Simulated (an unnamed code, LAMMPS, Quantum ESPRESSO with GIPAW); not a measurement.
# From local structure to NMR parameters in B12Ca6O24

The model is a borate glass of 42 atoms, B12Ca6O24, relaxed by DFT.

```
B Ca O
1.0
     8.30479   -0.22230    0.17943
    -0.22230    7.64604   -0.13116
     0.17943   -0.13116    7.43739
B Ca O
12 6 24
Direct
  0.80197 0.44858 0.00014
  0.89048 0.14827 0.15378
  0.24618 0.53937 0.05630
  0.70232 0.94018 0.00648
  0.71762 0.08694 0.46160
  0.19997 0.13629 0.24853
  0.64666 0.66230 0.20983
  0.32830 0.30103 0.83411
  0.90114 0.82852 0.53148
  0.61902 0.32194 0.72033
  0.96940 0.60916 0.75481
  0.49237 0.82568 0.46394
  0.95113 0.18492 0.76492
  0.28867 0.50630 0.50179
  0.50388 0.20984 0.17430
  0.05396 0.80346 0.13426
  0.34919 0.91854 0.84035
  0.92219 0.43283 0.36024
  0.75252 0.15666 0.28075
  0.03023 0.13864 0.26205
  0.45399 0.33463 0.70086
  0.55189 0.67625 0.36678
  0.28794 0.24641 0.35630
  0.96699 0.78060 0.69201
  0.84287 0.99545 0.54651
  0.68409 0.38515 0.87363
  0.89679 0.72741 0.38135
  0.86775 0.99666 0.02296
  0.90169 0.59504 0.92935
  0.23475 0.66484 0.93380
  0.21556 0.17744 0.79468
  0.17633 0.55480 0.22650
  0.59749 0.03378 0.92480
  0.36096 0.78889 0.56848
  0.70912 0.50069 0.17082
  0.56452 0.99161 0.45692
  0.90846 0.31196 0.05142
  0.26959 0.01427 0.13395
  0.64979 0.78687 0.08527
  0.71505 0.25676 0.58010
  0.01958 0.47224 0.64815
  0.33552 0.38935 0.00197
```

Atoms are numbered through the whole cell, in this order.

```
atom  surroundings   further  mean bond (Å)  bridge angle (°)
  B1          B[4]  next 4 B          1.471               138
  B2          B[4]  next 4 B          1.472               131
  B3          B[3]  next 1 B          1.389               125
  B4          B[3]  next 2 B          1.378               134
  B5          B[4]  next 4 B          1.479               137
  B6          B[3]  next 1 B          1.379               142
  B7          B[3]  next 3 B          1.372               138
  B8          B[3]  next 2 B          1.385               126
  B9          B[3]  next 2 B          1.377               131
 B10          B[3]  next 3 B          1.374               141
 B11          B[3]  next 2 B          1.390               126
 B12          B[3]  next 2 B          1.380               137
Ca13         Ca[7]         -          2.452                 -
Ca14         Ca[6]         -          2.407                 -
Ca15         Ca[8]         -          2.533                 -
Ca16         Ca[7]         -          2.416                 -
Ca17         Ca[5]         -          2.296                 -
Ca18         Ca[8]         -          2.456                 -
```

**Question.** What NMR parameters does DFT with PBEsol give for these sites (GIPAW shieldings, PAW field gradients)?

σ_iso holds no macroscopic shape term. C_Q is for 43Ca and 11B.

```
atom  σ_iso (ppm)  span (ppm)  C_Q (MHz)   η_Q
  B1         88.9         6.3      -0.32  0.59
  B2         88.1         4.5       0.14  0.36
  B3         69.4        41.4       2.37  0.61
  B4         71.7        47.1       2.40  0.53
  B5         88.0         7.3       0.44  0.57
  B6         68.9        35.9       2.30  0.54
  B7         74.8         6.3       2.39  0.19
  B8         68.6        49.1       2.67  0.49
  B9         71.2        39.4       2.37  0.32
 B10         76.2        12.2       2.35  0.11
 B11         68.8        32.1       2.59  0.21
 B12         71.4        47.5       2.32  0.63
Ca13         1064          93       3.53  0.06
Ca14         1052         108       6.52  0.36
Ca15         1049         145       5.42  0.43
Ca16         1034          73      -3.14  0.67
Ca17         1027          78       4.17  0.88
Ca18         1063          52       2.93  0.80
```

The 43Ca classes overlap, and bond length explains only part of their spread (correlation with the shift (read from the shieldings) -0.65 over 6 atoms). Higher coordination shields B: the mean shift (read from the shieldings) drops by 17 ppm for each further neighbour. Planar BO3 has the far larger coupling (P_Q 2.5 against 0.3 MHz), which broadens its line and pulls it towards the narrow BO4 line, the more so the weaker the magnet. Over the 9 sites of class B[3], σ_iso falls with the mean bond length, by 3.5 ppm for each 0.01 Å (correlation -0.80). The shares of structural units belong to this one small cell, cooled at 20 K/ps, and are not those of a real glass; strain and the lack of motion tend to raise C_Q of tetrahedral and modifier sites. The response used a single k-point, (¼, ¼, ¼). In tests on three oxide cells of about 25 atoms that left errors of 1 to 3.5 ppm on Si and Al, under 1 ppm on B, Li and H and 5 to 12 ppm on O (r.m.s., against a shifted 2×2×2 mesh); other nuclei were not tested. Spans missed by up to 10 ppm on Si and Al and by tens of ppm on O, so none are given for anions.

Source: calculation with the unnamed code and Quantum ESPRESSO with GIPAW.

Wall times in the study that this comes from, which may hold more runs than are used here (PBEsol, CaB2O4, 42 atoms), on shared hosts:

| program | run | k-mesh | cutoff | hardware | wall time |
| --- | --- | --- | --- | --- | --- |
| unnamed code | SCF and fields at the nuclei | 2×2×2 | 420 eV | 4 threads of Arm Neoverse V1 | 26 s |

Each time is that of one step. Some steps read the files of earlier runs, which need not all be listed here.

[Logs are printed without paths, hosts, clocks, repeated set-up lines and the standing remarks that a program may print on its own settings, such as how far it seeks lower states.]

[Hosts, paths, dates, database ids (printed as entryN), source tags and the programs' standing remarks are cut or masked in the printed files.]

[Where a shifted k mesh is named, it is that of the shielding runs; field gradients and relaxations by the unnamed code can have run on the unshifted mesh.]

[This study's Quantum ESPRESSO runs used a patched development version (8.0dev).]
